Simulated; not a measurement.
# What other settings do to the phonons of BeC2 (built on the sites of a database entry of BaC2), part 2 of 2

Which inputs matter for the phonons of BeC2 (built on the sites of a database entry of BaC2), and which break the run?

DFT PBE+D4, scalar-relativistic, plane waves, PAW.

So far, highest frequency on the path or at a solved wavevector (cm⁻¹): step 3 (phonons on a q mesh) 2026.

The structure was built from a prototype and need not be the compound's stable phase.

## Step 4: Test: a supercell key

The change under test: a supercell key. Against the base run the input also has no typed dielectric and Born tensors, no q mesh and a cap on SCF iterations.

The input, input.yaml:

```yaml
crystal:
  lattice:
    - [-1.8293136088, 1.8293136088, 2.3198747691]
    - [1.8293136088, -1.8293136088, 2.3198747691]
    - [1.8293136088, 1.8293136088, -2.3198747691]
  atoms:
    - { symbol: Be, position: [0.0, 0.0, 0.0] }
    - { symbol: C, position: [0.634445879, 0.634445879, 0.0] }
    - { symbol: C, position: [0.365554121, 0.365554121, 0.0] }
kpoints:
  mp_grid: { grid: [12, 12, 12] }
hamiltonian:
  xc: pbe
  dispersion: d4
scf:
  occupations: { method: fixed }
  max_iter: 60
output:
  eigenvalues: true
phonons:
  method: dfpt
  supercell: [2, 2, 2]
```

Run with:

```bash
$ dft run input.yaml --threads 4 --pin off --max-ram 7168MiB --backend cpu --events-out ev --progress --plain --runs-dir out
```

Numbers of over 12 decimals in the logs are rounded to 6 here.

What it wrote:

```text
Error: invalid value for `phonons.supercell`: set with method: dfpt — a finite-displacement knob: the key is read under method: fd alone, which displaces atoms in that supercell; dfpt displaces nothing. How far the force constants reach is set under fd by supercell's repeats or qmesh's divisions, and under dfpt by the divisions of qmesh, the mesh of wave vectors that it solves, the costly one; without qmesh dfpt forms no density of states and no thermodynamic sums. Remove supercell
```

The job ended after 0.01 s (4 threads of Arm Neoverse V1, shared host; peak memory 0.26 GiB).

The input was rejected at the start.

The program's message: “Error: invalid value for `phonons.supercell`: set with method: dfpt — a finite-displacement knob: the key is read under method: fd alone, which displaces atoms in that supercell; dfpt displaces nothin …”

The fault put into the input: a supercell asked of linear response.

## Step 5: Test: response accuracy high

The change under test: response accuracy high. The key sets when the response loops end. Against the base run the input also has a 2×2×2 q mesh and its own field response in place of the typed tensors.

input.yaml, the sections that differ from step 4:

```yaml
scf:
  occupations: { method: fixed }
phonons:
  method: dfpt
  dielectric: true
  rigid_motions: translations
  qmesh: [2, 2, 2]
  temperatures: { t_max: 1000, t_step: 50 }
  qpath:
    path:
      - [[0.0, 0.0, 0.0], [0.0, 0.0, 0.5], [0.25, 0.25, 0.25], [0.0, 0.5, 0.0], [0.0, 0.0, 0.0], [0.5, 0.5, -0.5], [0.40544876, 0.59455124, -0.40544876]]
      - [[-0.40544876, 0.40544876, 0.40544876], [0.0, 0.0, 0.0]]
      - [[0.0, 0.0, 0.5], [-0.31089752, 0.31089752, 0.5]]
      - [[0.5, 0.5, -0.31089752], [0.5, 0.5, -0.5]]
    npoints: 10
  response_accuracy: high
# crystal, kpoints, hamiltonian, output: as in step 4
```

What it wrote:

```text
[...]
Crystal: 3 atoms, lattice volume = 31.053 Å³
Basis set: ecut = 420 eV, 603 PW (Γ), exchange–correlation on 48×48×48 points (8 copies of the dense FFT grid, shifted against one another)
Bands: 9, of which v1, the nominal top of the filled ones, is band 5 counted from 1 (4 counted from 0)
Symmetry: 16 space group operations
k-points: 476 of 1728 (irreducible under 2 space group operations, time reversal used)
[...]
SCF iter   1: F=—  HF=-592.702696 eV  |F-HF|=—  |Δ(HF+E_count)|=         —  Δρ=4.75e-3  dr2=5.43e-3  ethr=1.77e-3  ⟨swp⟩=5.1  Hψ=27626  notcnv=0  defer=883
[...]
SCF iter   7: F=-592.705025 eV  HF=-592.705025 eV  |F-HF|=1.73e-11  |Δ(HF+E_count)|=   2.41e-9  Δρ=4.58e-7  dr2=4.01e-11  ethr=1.00e-12  ⟨swp⟩=6.0  Hψ=28237  notcnv=0
SCF 1 converged in 7 iterations: F = -592.705025 eV  dr2 = 4.01e-11
[...]
Bands: 6, of which v1, the nominal top of the filled ones, is band 5 counted from 1 (4 counted from 0)
k-points: 159 of 1728
[...]
Eigensolver: Dense (159 Hₖ)
SCF iter   1: F=—  HF=-592.707286 eV  |F-HF|=—  |Δ(HF+E_count)|=         —  Δρ=3.61e-4  dr2=6.10e-6  ethr=1.00e-1
[...]
SCF iter   4: F=-592.707298 eV  HF=-592.707298 eV  |F-HF|=8.82e-10  |Δ(HF+E_count)|=   7.26e-8  Δρ=3.27e-6  dr2=9.53e-10  ethr=1.48e-9
SCF 1 converged in 4 iterations: F = -592.707298 eV  dr2 = 9.53e-10
[...]
SCF converged after 7 iterations
Free energy (F): -592.705025 eV
[...]
Internal energy: -592.705025 eV  (E = F + TS)
E sigma→0 (E₀):  -592.705025 eV
Fermi energy:    3.686588 eV
[...]
--- Band table (eV; the first three rows and the last of 476) ---
[...]
ASR residual: 3.686e-4 → 0.000e0 eV/Å²; symmetrization residual: 5.558e-9 eV/Å²
[...]
ASR residual per site (eV/Å²): 1.04e-4 3.69e-4 3.69e-4
  Γ frequencies (cm⁻¹): -389.60 -389.60 0.00 0.00 0.00 429.43 429.43 1098.11 1979.44
  ε∞ (high-frequency dielectric tensor):
        5.824820     0.000000     0.000000
        0.000000     5.824820     0.000000
        0.000000     0.000000     7.236133
[...]
Born effective charges Z* (e; rows j = field, columns β = displacement):
    site 0:
         2.67233   -0.00000   -0.00000
         0.00000    2.67233    0.00000
         0.00000    0.00000    1.91038
    site 1:
        -1.33617    0.00000   -0.00000
        -0.00000   -1.33617   -0.00000
        -0.00000   -0.00000   -0.95519
    site 2:
        -1.33617    0.00000    0.00000
        -0.00000   -1.33617    0.00000
         0.00000    0.00000   -0.95519
  Z* charge neutrality: 7.594e-4 e pre-enforcement
  solved inside a basis spanned on kpoints, on 12×12×12 k-points, its susceptibility summed on 16×16×18: ε∞ is read to err by 2.2e-2, Z* by 9.3e-3 e (field_mesh: kpoints solves on kpoints); Z* is corrected for what the basis lacks
  optical modes at Γ without the LO–TO term, one row a degenerate level:
      ω (cm⁻¹)  modes    IR ((D/Å)²/amu)
       -389.60      2            50.2802
        429.43      2             0.0000
       1098.11      1            12.8478
       1979.44      1             0.0000
  optical modes at Γ + LO–TO along q̂ = [1.0000, 0.0000, 0.0000]:
      ω (cm⁻¹)  modes    IR ((D/Å)²/amu)
       -389.60      1            25.1401
        380.34      1            25.1401
        429.43      2             0.0000
       1098.11      1            12.8478
       1979.44      1             0.0000
  optical modes at Γ + LO–TO along q̂ = [0.0000, 1.0000, 0.0000]:
      ω (cm⁻¹)  modes    IR ((D/Å)²/amu)
       -389.60      1            25.1401
        380.34      1            25.1401
        429.43      2             0.0000
       1098.11      1            12.8478
       1979.44      1             0.0000
  optical modes at Γ + LO–TO along q̂ = [0.0000, 0.0000, 1.0000]:
      ω (cm⁻¹)  modes    IR ((D/Å)²/amu)
       -389.60      2            50.2802
        429.43      2             0.0000
       1152.30      1            12.8478
       1979.44      1             0.0000
--- Phonons (arbitrary-q DFPT): 4 irreducible q on the 2×2×2 mesh ---
[...]
interpolated dispersion: 95 rows × 9 modes
[...]
```

Elapsed: 71 s, on 4 threads; peak memory 0.79 GiB.

This step gave:

| Quantity | Value |
| --- | --- |
| sum-rule residual before enforcement | 3.69e-4 eV/Å² |
| miss of the charge sum rule | 7.59e-4 e |
| estimated error of the dielectric tensor | 0.02160 |
| estimated error of the Born charges | 0.009316 e |
| highest frequency on the path or at a solved wavevector | 2025 cm⁻¹ |
| mean high-frequency dielectric constant | 6.295 |

Frequencies (cm⁻¹) solved at each irreducible wavevector; negative means imaginary. Frequencies by wavevector, by row:

```
q in reciprocal lattice units  star  mode 1  mode 2  mode 3  mode 4  mode 5  mode 6  mode 7  mode 8  mode 9
                        0 0 0     1  -389.6  -389.6       0       0       0   429.4   429.4    1098    1979
                     0 0 -0.5     2  -406.4  -283.2   134.2   137.7   367.4   399.8   442.2    1093    1997
                     0 -0.5 0     4  -261.8     147   209.4   226.6   410.3   422.3   610.8   913.1    2020
               -0.5 -0.5 -0.5     1  -298.9  -298.9     196   356.4   356.4   380.3   380.3    1089    2016
```

Without the LO-TO term. Patterns of degenerate modes are one choice out of their space. Modes at Γ, with each element's share of the kinetic energy (negative means imaginary):

```
mode  frequency (cm⁻¹)  symmetry  Be %  C %
   1            -389.6        Eu    73   27
   2            -389.6        Eu    73   27
   3               0.0  acoustic    27   73
   4               0.0  acoustic    27   73
   5               0.0  acoustic    27   73
   6             429.4        Eg     0  100
   7             429.4        Eg     0  100
   8            1098.1       A2u    73   27
   9            1979.4       A1g     0  100
```

With response accuracy high the modes at Γ move by less than 0.1 cm⁻¹.

## Step 6: Test: listed wavevectors

The change under test: listed wavevectors. Wavevectors can be solved one by one, with no interpolation. Against the base run the input also has no typed dielectric and Born tensors.

input.yaml, the sections that differ from step 5:

```yaml
phonons:
  method: dfpt
  qpoints: [[0.5, 0, 0], [0.5, 0.5, 0], [0.25, 0, 0]]
# crystal, kpoints, hamiltonian, scf, output: as in step 5
```

What it wrote:

```text
[...]
Crystal: 3 atoms, lattice volume = 31.053 Å³
Basis set: ecut = 420 eV, 603 PW (Γ), exchange–correlation on 48×48×48 points (8 copies of the dense FFT grid, shifted against one another)
Bands: 9, of which v1, the nominal top of the filled ones, is band 5 counted from 1 (4 counted from 0)
Symmetry: 16 space group operations
k-points: 163 of 1728
[...]
SCF iter   1: F=—  HF=-592.702699 eV  |F-HF|=—  |Δ(HF+E_count)|=         —  Δρ=4.75e-3  dr2=5.43e-3  ethr=1.77e-3  ⟨swp⟩=5.0  Hψ=9433  notcnv=0  defer=300
[...]
SCF iter   8: F=-592.705025 eV  HF=-592.705025 eV  |F-HF|=2.27e-13  |Δ(HF+E_count)|=  1.46e-11  Δρ=7.71e-8  dr2=1.04e-12  ethr=1.00e-12  ⟨swp⟩=6.8  Hψ=7723  notcnv=0
SCF 1 converged in 8 iterations: F = -592.705025 eV  dr2 = 1.04e-12
[...]
SCF converged after 8 iterations
Free energy (F): -592.705025 eV
[...]
Internal energy: -592.705025 eV  (E = F + TS)
E sigma→0 (E₀):  -592.705025 eV
Fermi energy:    3.686590 eV
[...]
--- Band table (eV; the first three rows and the last of 163) ---
[...]
ASR residual: 5.630e-5 → 0.000e0 eV/Å²; symmetrization residual: 3.056e-7 eV/Å²
[...]
ASR residual per site (eV/Å²): 3.78e-5 5.63e-5 5.63e-5
  Γ frequencies (cm⁻¹): -389.60 -389.60 0.00 0.00 0.00 429.43 429.43 1098.11 1979.44
  non-analytic LO–TO correction: not included (Born effective charges unavailable; polar crystals: no LO–TO splitting at Γ)
--- Phonons (arbitrary-q DFPT): 3 explicit q-points ---
  q = [0.5, 0, 0] (6 solved perturbations on 476 of 1728 k-point pairs; hermiticity 1.58e-6, symmetrization 1.36e-6): -261.83 146.97 209.43 226.56 410.31 422.34 610.75 913.09 2019.99
  q = [0.5, 0.5, 0] (4 solved perturbations in 1512 linear systems a pass and spin channel, the states on 476 of 1728 k-point pairs; hermiticity 7.78e-6, symmetrization 3.47e-6): -406.40 -283.22 134.18 137.69 367.38 399.84 442.24 1093.31 1996.84
[...]
```

The job ended after 58 s (4 threads; peak memory 0.88 GiB; 3.8 min of CPU time).

This step gave:

| Quantity | Value |
| --- | --- |
| sum-rule residual before enforcement | 5.63e-5 eV/Å² |

Frequencies (cm⁻¹) solved at each listed wavevector; negative means imaginary. Points related by symmetry give equal rows. Frequencies by wavevector, by row:

```
q in reciprocal lattice units  mode 1  mode 2  mode 3  mode 4  mode 5  mode 6  mode 7  mode 8  mode 9
                      0.5 0 0  -261.8     147   209.4   226.6   410.3   422.3   610.8   913.1    2020
                    0.5 0.5 0  -406.4  -283.2   134.2   137.7   367.4   399.8   442.2    1093    1997
                     0.25 0 0  -312.4   103.9   126.1   173.8   371.8     420   433.1    1045    2001
```

Without the LO-TO term. Patterns of degenerate modes are one choice out of their space. Modes at Γ, with each element's share of the kinetic energy (negative means imaginary):

```
mode  frequency (cm⁻¹)  symmetry  Be %  C %
   1            -389.6        Eu    73   27
   2            -389.6        Eu    73   27
   3               0.0  acoustic    27   73
   4               0.0  acoustic    27   73
   5               0.0  acoustic    27   73
   6             429.4        Eg     0  100
   7             429.4        Eg     0  100
   8            1098.1       A2u    73   27
   9            1979.4       A1g     0  100
```

Solved one by one, the lowest modes are -261.8 cm⁻¹ at q = (0.5, 0, 0), -406.4 cm⁻¹ at q = (0.5, 0.5, 0) and -312.4 cm⁻¹ at q = (0.25, 0, 0).

## Step 7: Summary of results

* highest optical mode at the zone centre (no LO-TO term), base: 1979 cm⁻¹
* lowest optical zone-centre mode, base: -390 cm⁻¹
* highest optical mode at the zone centre (no LO-TO term), response accuracy high: 1979 cm⁻¹
* lowest optical zone-centre mode, response accuracy high: -390 cm⁻¹
* highest optical mode at the zone centre (no LO-TO term), listed wavevectors: 1979 cm⁻¹
* lowest optical zone-centre mode, listed wavevectors: -390 cm⁻¹

**Reading.** With a supercell key the run was refused at the start: a supercell asked of linear response. With response accuracy high the modes at Γ move by less than 0.1 cm⁻¹. Solved one by one, the lowest modes are -261.8 cm⁻¹ at q = (0.5, 0, 0), -406.4 cm⁻¹ at q = (0.5, 0.5, 0) and -312.4 cm⁻¹ at q = (0.25, 0, 0). The base run itself has imaginary modes: it ran to its end, but the structure is not a minimum. The program warns that the interpolation holds no quadrupole term, so branches close to Γ can be off in this crystal. In the phonons the program treats the change of the C6 weights of the dispersion term with coordination only in part. The starting cell was built on a prototype and not taken from a measurement, so the phase need not exist. These are harmonic frequencies at zero temperature: anharmonic shifts, linewidths and thermal expansion are left out.

[Logs are printed without paths, hosts, clocks, repeated set-up lines and the standing remarks that a program may print on its own settings, such as how far it seeks lower states.]

[Hosts, paths, dates, database ids (printed as entryN), source tags and the programs' standing remarks are cut or masked in the printed files.]
